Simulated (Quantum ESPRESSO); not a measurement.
# Energy and gap at +3 % biaxial strain: 1T-SrI2, 1 layer

**Set-up.** Quantum ESPRESSO 7.5 driven by ASE, PBE, GBRV ultrasoft, ESM (bc1); atomic heights clamped; cell area 20.232 Å² at zero strain.

```tsv
strain (%)	energy (meV a cell)	gap on the mesh (eV)
−3	39.57	4.219
−1.5	9.69	4.289
0	0.00	4.347
+1.5	8.49	4.372
```

One more run was made and is withheld. What are energy and gap at +3 %, and how stiff is the sheet?

By hand: About zero, E'' = (9.69 + 8.49 − 2 × 0.00)/1.5² = 8.08 meV per %² and E' = (8.49 − 9.69)/3 = −0.40 meV per %. With E = A K ε², where K = (C11 + C22)/2 + C12 (C11 + C12 for a hexagonal sheet), K = 8.08 × 10/(2 × 20.232) × 16.02 = 32 N/m. The parabola gives E(+3 %) = 0.00 + 3 × (−0.40) + 4.5 × 8.08 = 35.2 meV. Continuing the last slope, the gap is 2 × 4.372 − 4.347 = 4.397 eV.

What the calculation gave: E = 33.2 meV and the gap 4.328 eV. The parabola misses by +2.0 meV, too high, since bonds soften under tension. The gap's line misses by +0.069 eV: the gap is not linear in strain.

**Limits.** Clamped heights stiffen sheets with several planes. Semilocal gap, no spin-orbit coupling.

Measured cost: 5.1 min on 4 MPI ranks of Arm Neoverse V2, shared host (Quantum ESPRESSO, whole script of 5 runs, PBE, SrI2, k-mesh 12×12×1, cutoff 40 Ry).

[Logs are printed without paths, hosts, clocks, repeated set-up lines and the standing remarks that a program may print on its own settings, such as how far it seeks lower states.]
